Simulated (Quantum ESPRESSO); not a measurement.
# HfO2 (Fm-3m): modes at Γ and the response to a field, part 2 of 5

Which modes does HfO2 (Fm-3m) have at the zone centre?

Quantum ESPRESSO 7.5; DFT PBE, scalar-relativistic, plane waves, PseudoDojo norm-conserving pseudopotentials.

So far. Step 2 (A first look): A gap of 3.8 eV opens on this mesh, so the crystal is taken as an insulator; the start stands at -4.9 GPa. Step 4 (Self-consistent run for the response): The cell stands at -0.004 GPa, close enough for phonons.

**5. Linear response at Γ**

At q = 0 one unit cell holds all displacements; symmetry groups them into irreducible representations that are solved one by one. The response to a field gives ε∞ and the Born charges, which polar modes need.

Input file ph.in:

```
phonons
&inputph
   prefix = 'x'
   outdir = './tmp'
   fildyn = 'g.dyn'
   tr2_ph = 1.0d-18
   epsil = .true.
/
0.000000000000 0.000000000000 0.000000000000
```

On the command line:

```
$ OMP_NUM_THREADS=1 mpirun -n 4 ph.x -nk 4 -in ph.in > ph.out
```

The program printed:

```text
[banners, grids, parts of the stress and lines that vanish by symmetry left out]
[banner, memory and clock lines left out]
Program PHONON v.7.5

     ./tmp/x.save/

     IMPORTANT: XC functional enforced from input :
     Exchange-correlation= PBE
                           (   1   4   3   4   0   0   0)
     Any further DFT definition will be discarded
     Please, verify this is what you really want

     G-vector sticks info

     Reading collected, re-writing distributed wavefunctions in ./tmp/

     Number and degeneracy of irreps per q-point
       N         xq(1)         xq(2)         xq(3)   N irreps
       1   0.000000000   0.000000000   0.000000000       3
        3   3   3

     Calculation of q =    0.0000000   0.0000000   0.0000000

     phonons

     bravais-lattice index     =            2
     lattice parameter (alat)  =       9.6001  a.u.
     unit-cell volume          =     221.1904 (a.u.)^3
     number of atoms/cell      =            3
     number of atomic types    =            2
     kinetic-energy cut-off    =      92.0000  Ry
     charge density cut-off    =     368.0000  Ry
     convergence threshold     =      1.0E-18
     beta                      =       0.7000
     number of iterations used =            4
     Exchange-correlation= PBE
                           (   1   4   3   4   0   0   0)

     celldm(1)=    9.60009  celldm(2)=    0.00000  celldm(3)=    0.00000
     celldm(4)=    0.00000  celldm(5)=    0.00000  celldm(6)=    0.00000

     crystal axes: (cart. coord. in units of alat)
               a(1) = ( -0.5000  0.0000  0.5000 )
               a(2) = (  0.0000  0.5000  0.5000 )
               a(3) = ( -0.5000  0.5000  0.0000 )

     reciprocal axes: (cart. coord. in units 2 pi/alat)
               b(1) = ( -1.0000 -1.0000  1.0000 )
               b(2) = (  1.0000  1.0000  1.0000 )
               b(3) = ( -1.0000  1.0000 -1.0000 )

     Atoms inside the unit cell:

     Cartesian axes

     site n.  atom      mass           positions (alat units)
        1  Hf    178.4900   tau(    1) = (    0.00000    0.00000    0.00000  )
        2  O      15.9990   tau(    2) = (   -0.75000    0.75000    0.75000  )
        3  O      15.9990   tau(    3) = (   -0.25000    0.25000    0.25000  )

     Computing dynamical matrix for
                    q = (   0.0000000   0.0000000   0.0000000 )

     49 Sym.Ops. (with q -> -q+G )

     G cutoff =  859.0904  (  26469 G-vectors)     FFT grid: ( 45, 45, 45)
     number of k points=    29
                       cart. coord. in units 2pi/alat
        k(    1) = (   0.0000000   0.0000000   0.0000000), wk =   0.0039062
        k(    2) = (  -0.1250000   0.1250000  -0.1250000), wk =   0.0312500
        k(    3) = (  -0.2500000   0.2500000  -0.2500000), wk =   0.0312500
        [... further k-points left out ...]

     PseudoPot. # 1 for Hf read from file:
     ./pseudo/Hf.upf
     Pseudo is Norm-conserving + core correction, Zval = 12.0
     Using radial grid of 1656 points,  8 beta functions with:
                l(1) =   0
                l(2) =   0
                l(3) =   1
                l(4) =   1
                l(5) =   2
                l(6) =   2
                l(7) =   3
                l(8) =   3

     PseudoPot. # 2 for O  read from file:
     ./pseudo/O.upf
     Pseudo is Norm-conserving + core correction, Zval =  6.0
     Using radial grid of  936 points,  5 beta functions with:
                l(1) =   0
                l(2) =   0
                l(3) =   1
                l(4) =   1
                l(5) =   2

     Mode symmetry, O_h (m-3m)  point group:

     Electric field:
     Dielectric constant
     Born effective charges as d Force / d E

     Atomic displacements:
     There are    3 irreducible representations

     Representation     1      3 modes -  To be done

     Representation     2      3 modes -  To be done

     Representation     3      3 modes -  To be done

     Alpha used in Ewald sum =   2.8000

     Electric Fields Calculation

      iter #   1   av.it.:   7.3
      thresh= 1.000E-02 alpha_mix =  0.700 |ddv_scf|^2 =  9.765E-09

      iter #   2   av.it.:  14.7
      thresh= 9.882E-06 alpha_mix =  0.700 |ddv_scf|^2 =  4.906E-10

      iter #   3   av.it.:  14.3
      thresh= 2.215E-06 alpha_mix =  0.700 |ddv_scf|^2 =  5.189E-11

      iter #   4   av.it.:  14.3
      thresh= 7.204E-07 alpha_mix =  0.700 |ddv_scf|^2 =  1.535E-12

      iter #   5   av.it.:  14.2
      thresh= 1.239E-07 alpha_mix =  0.700 |ddv_scf|^2 =  3.423E-14

      iter #   6   av.it.:  14.9
      thresh= 1.850E-08 alpha_mix =  0.700 |ddv_scf|^2 =  2.370E-16

      iter #   7   av.it.:  13.5
      thresh= 1.540E-09 alpha_mix =  0.700 |ddv_scf|^2 =  2.604E-17

      iter #   8   av.it.:  14.0
      thresh= 5.103E-10 alpha_mix =  0.700 |ddv_scf|^2 =  7.158E-20

     End of electric fields calculation

          Dielectric constant in cartesian axis

          (       5.164636726      -0.000000000      -0.000000000 )
          (      -0.000000000       5.164636726       0.000000000 )
          (      -0.000000000       0.000000000       5.164636726 )

          Effective charges (d Force / dE) in cartesian axis without acoustic sum rule applied (asr)

           atom    1  Hf    Mean Z*:        5.49943
      Ex  (        5.49943        0.00000       -0.00000 )
      Ey  (       -0.00000        5.49943        0.00000 )
      Ez  (       -0.00000        0.00000        5.49943 )
           atom    2  O     Mean Z*:       -2.74946
      Ex  (       -2.74946        0.00000        0.00000 )
      Ey  (        0.00000       -2.74946       -0.00000 )
      Ez  (        0.00000        0.00000       -2.74946 )
           atom    3  O     Mean Z*:       -2.74946
      Ex  (       -2.74946        0.00000        0.00000 )
      Ey  (        0.00000       -2.74946       -0.00000 )
      Ez  (       -0.00000       -0.00000       -2.74946 )

          Effective charges Sum: Mean:        0.00050
              0.00050        0.00000        0.00000
              0.00000        0.00050       -0.00000
              0.00000       -0.00000        0.00050

          Effective charges (d Force / dE) in cartesian axis with asr applied:
           atom    1  Hf    Mean Z*:        5.49926
      E*x (        5.49926       -0.00000       -0.00000 )
      E*y (       -0.00000        5.49926        0.00000 )
      E*z (       -0.00000        0.00000        5.49926 )
           atom    2  O     Mean Z*:       -2.74963
      E*x (       -2.74963        0.00000        0.00000 )
      E*y (        0.00000       -2.74963       -0.00000 )
      E*z (        0.00000        0.00000       -2.74963 )
           atom    3  O     Mean Z*:       -2.74963
      E*x (       -2.74963        0.00000       -0.00000 )
      E*y (        0.00000       -2.74963       -0.00000 )
      E*z (       -0.00000       -0.00000       -2.74963 )

     Representation #   1 modes #   1   2   3

     Self-consistent Calculation

      iter #   1   av.it.:   8.4
      thresh= 1.000E-02 alpha_mix =  0.700 |ddv_scf|^2 =  7.232E-07

      iter #   2   av.it.:  15.0
      thresh= 8.504E-05 alpha_mix =  0.700 |ddv_scf|^2 =  1.991E-08

      iter #   3   av.it.:  15.0
      thresh= 1.411E-05 alpha_mix =  0.700 |ddv_scf|^2 =  5.617E-11

      iter #   4   av.it.:  14.9
      thresh= 7.495E-07 alpha_mix =  0.700 |ddv_scf|^2 =  3.960E-13

      iter #   5   av.it.:  14.9
      thresh= 6.293E-08 alpha_mix =  0.700 |ddv_scf|^2 =  2.933E-15

      iter #   6   av.it.:  14.7
      thresh= 5.416E-09 alpha_mix =  0.700 |ddv_scf|^2 =  7.670E-17

[...]
End of self-consistent calculation

     Convergence has been achieved

     Representation #   2 modes #   4   5   6

     Self-consistent Calculation

[...]
End of self-consistent calculation

     Convergence has been achieved

     Representation #   3 modes #   7   8   9

     Self-consistent Calculation

[...]
iter #   2   av.it.:  14.9
      thresh= 8.342E-05 alpha_mix =  0.700 |ddv_scf|^2 =  3.120E-08

      iter #   3   av.it.:  14.9
      thresh= 1.766E-05 alpha_mix =  0.700 |ddv_scf|^2 =  3.496E-10

      iter #   4   av.it.:  14.7
      thresh= 1.870E-06 alpha_mix =  0.700 |ddv_scf|^2 =  2.369E-12

      iter #   5   av.it.:  14.2
      thresh= 1.539E-07 alpha_mix =  0.700 |ddv_scf|^2 =  6.355E-14

      iter #   6   av.it.:  14.5
      thresh= 2.521E-08 alpha_mix =  0.700 |ddv_scf|^2 =  8.829E-16

      iter #   7   av.it.:  14.7
      thresh= 2.971E-09 alpha_mix =  0.700 |ddv_scf|^2 =  3.788E-17

      iter #   8   av.it.:  14.5
      thresh= 6.154E-10 alpha_mix =  0.700 |ddv_scf|^2 =  6.981E-19

     End of self-consistent calculation

     Convergence has been achieved

     Number of q in the star =    1
     List of q in the star:
          1   0.000000000   0.000000000   0.000000000

          Dielectric constant in cartesian axis

          (       5.164636726      -0.000000000      -0.000000000 )
          (      -0.000000000       5.164636726       0.000000000 )
          (      -0.000000000       0.000000000       5.164636726 )

          Effective charges (d Force / dE) in cartesian axis without acoustic sum rule applied (asr)

           atom    1  Hf    Mean Z*:        5.49943
      Ex  (        5.49943        0.00000       -0.00000 )
      Ey  (       -0.00000        5.49943        0.00000 )
      Ez  (       -0.00000        0.00000        5.49943 )
           atom    2  O     Mean Z*:       -2.74946
      Ex  (       -2.74946        0.00000        0.00000 )
      Ey  (        0.00000       -2.74946       -0.00000 )
      Ez  (        0.00000        0.00000       -2.74946 )
           atom    3  O     Mean Z*:       -2.74946
      Ex  (       -2.74946        0.00000        0.00000 )
      Ey  (        0.00000       -2.74946       -0.00000 )
      Ez  (       -0.00000       -0.00000       -2.74946 )

          Effective charges Sum: Mean:        0.00050
              0.00050        0.00000        0.00000
              0.00000        0.00050       -0.00000
              0.00000       -0.00000        0.00050

          Effective charges (d Force / dE) in cartesian axis with asr applied:
           atom    1  Hf    Mean Z*:        5.49926
      E*x (        5.49926       -0.00000       -0.00000 )
      E*y (       -0.00000        5.49926        0.00000 )
      E*z (       -0.00000        0.00000        5.49926 )
           atom    2  O     Mean Z*:       -2.74963
      E*x (       -2.74963        0.00000        0.00000 )
      E*y (        0.00000       -2.74963       -0.00000 )
      E*z (        0.00000        0.00000       -2.74963 )
           atom    3  O     Mean Z*:       -2.74963
      E*x (       -2.74963        0.00000       -0.00000 )
      E*y (        0.00000       -2.74963       -0.00000 )
      E*z (       -0.00000       -0.00000       -2.74963 )

     Diagonalizing the dynamical matrix

     q = (    0.000000000   0.000000000   0.000000000 )

 **************************************************************************
     freq (    1) =      -0.045308 [THz] =      -1.511328 [cm-1]
     freq (    2) =      -0.045308 [THz] =      -1.511328 [cm-1]
     freq (    3) =      -0.045308 [THz] =      -1.511328 [cm-1]
     freq (    4) =       6.476125 [THz] =     216.020264 [cm-1]
     freq (    5) =       6.476125 [THz] =     216.020264 [cm-1]
     freq (    6) =       6.476125 [THz] =     216.020264 [cm-1]
     freq (    7) =      16.998494 [THz] =     567.008740 [cm-1]
     freq (    8) =      16.998494 [THz] =     567.008740 [cm-1]
     freq (    9) =      16.998494 [THz] =     567.008740 [cm-1]
 **************************************************************************

     Mode symmetry, O_h (m-3m)  point group:

     freq (   1-   3) =         -1.5  [cm-1]   --> T_1u G_15  G_4- I
     freq (   4-   6) =        216.0  [cm-1]   --> T_1u G_15  G_4- I
     freq (   7-   9) =        567.0  [cm-1]   --> T_2g G_25' G_5+ R
```

The job ended after 5 min (4 MPI ranks of Arm Neoverse V1, shared host; 20 min of CPU time).

Read from the output:

```
miss of the charge sum rule                                       : 5.10e-4 e
largest acoustic frequency at the zone centre before the sum rule : -1.51 cm⁻¹
highest optical zone-centre mode (no LO-TO term)                  : 567.0 cm⁻¹
lowest optical zone-centre mode                                   : 216.0 cm⁻¹
mean high-frequency dielectric constant                           : 5.165
largest Born charge in size (third of the trace)                  : 5.499 e
```

Born charge (rows field, columns displacement), before the sum rule (e), principal values of the symmetric part by kind of site:

```csv
atom,atoms with these values,low,middle,high,mean
Hf1,1,5.50,5.50,5.50,5.50
O2,2,-2.75,-2.75,-2.75,-2.75
```

In full for Hf1:

```
5.50 0.00 0.00
0.00 5.50 0.00
0.00 0.00 5.50
```

High-frequency dielectric tensor:

```
5.16 0.00 0.00
0.00 5.16 0.00
0.00 0.00 5.16
```

The acoustic modes at Γ come out as far as 1.5 cm⁻¹ from zero, where they should vanish, a small numerical error; the Born charges miss their sum rule by 5.1e-4 e, which is good.

**6. Zone-centre analysis**

A rigid shift of the crystal must cost nothing, but grids and finite bases break this; the acoustic sum rule is imposed before the matrix is diagonalised again. With Born charges the intensities follow, and the static dielectric tensor.

Input file dynmat.in:

```
&input
   fildyn = 'g.dyn'
   asr = 'simple'
   fileig = 'dynmat.eig'
   lperm = .true.
/
```

On the command line:

```
$ dynmat.x -in dynmat.in > dynmat.out
```

The program printed:

```text
[banner, memory and clock lines left out]
Program DYNMAT v.7.5

     Reading Dynamical Matrix from file g.dyn
     ...Force constants read
     ...epsilon and Z* read
     A direction for q was not specified:TO-LO splitting will be absent

     Polarizability (A^3 units)
     multiply by 0.418723 for Clausius-Mossotti correction
        10.862677   -0.000000   -0.000000
        -0.000000   10.862677    0.000000
        -0.000000    0.000000   10.862677

     IR activities are in (D/A)^2/amu units

# mode   [cm-1]    [THz]      IR
    1     -0.00   -0.0000    0.0000
    2      0.00    0.0000    0.0000
    3      0.00    0.0000    0.0000
    4    216.04    6.4767   25.7139
    5    216.04    6.4767   25.7139
    6    216.04    6.4767   25.7139
    7    567.02   16.9987    0.0000
    8    567.02   16.9987    0.0000
    9    567.02   16.9987    0.0000

Electronic dielectric permittivity tensor (relative, adimensional)
         5.164637   -0.000000   -0.000000
        -0.000000    5.164637    0.000000
        -0.000000    0.000000    5.164637

 ... with zone-center polar mode contributions
        41.014548    0.000000   -0.000000
         0.000000   41.014548    0.000000
        -0.000000    0.000000   41.014548

[end of the log left out, with the tail of the file of modes that dynmat.x writes under the same name]
```

Wall time 0.45 s (1 thread).

This step gave:

* mean static dielectric constant: 41.01

Unit eigenvectors of the mass-weighted matrix after the sum rule; no LO-TO term. Modes at Γ, with each element's share of the kinetic energy:

```csv
mode,frequency (cm⁻¹),symmetry,Hf %,O %
1,0.0,acoustic,85,15
2,0.0,acoustic,85,15
3,0.0,acoustic,85,15
4,216.0,T1u,15,85
5,216.0,T1u,15,85
6,216.0,T1u,15,85
7,567.0,T2g,0,100
8,567.0,T2g,0,100
9,567.0,T2g,0,100
```

Displacements in mode 4 (216.0 cm⁻¹), the largest set to 1:
```
Hf1  0.00 -0.08 -0.18
O2  -0.02  0.47  1.00
O3  -0.02  0.47  1.00
```

Displacements in mode 8 (567.0 cm⁻¹), the largest set to 1:
```
Hf1  0.00  0.00  0.00
O2   0.00  0.00  1.00
O3   0.00  0.00 -1.00
```

Degenerate modes summed, no LO-TO term. Lines of the infrared spectrum (strongest = 100):

```csv
position (cm⁻¹),lines merged,label,"IR intensity, relative"
216,3,T1u,100
567,3,T2g,0.0
```

Static dielectric tensor (ions relaxed, fixed cell):

```
41.01  0.00  0.00
 0.00 41.01  0.00
 0.00  0.00 41.01
```

The rule moves no optical mode by more than 0.1 cm⁻¹.

(Continued in part 3 of 5.)

[Host names and launcher messages were left out of these logs when they were recorded.]

[Logs are printed without paths, hosts, clocks, repeated set-up lines and the standing remarks that a program may print on its own settings, such as how far it seeks lower states.]

[Hosts, paths, dates, database ids (printed as entryN), source tags and the programs' standing remarks are cut or masked in the printed files.]
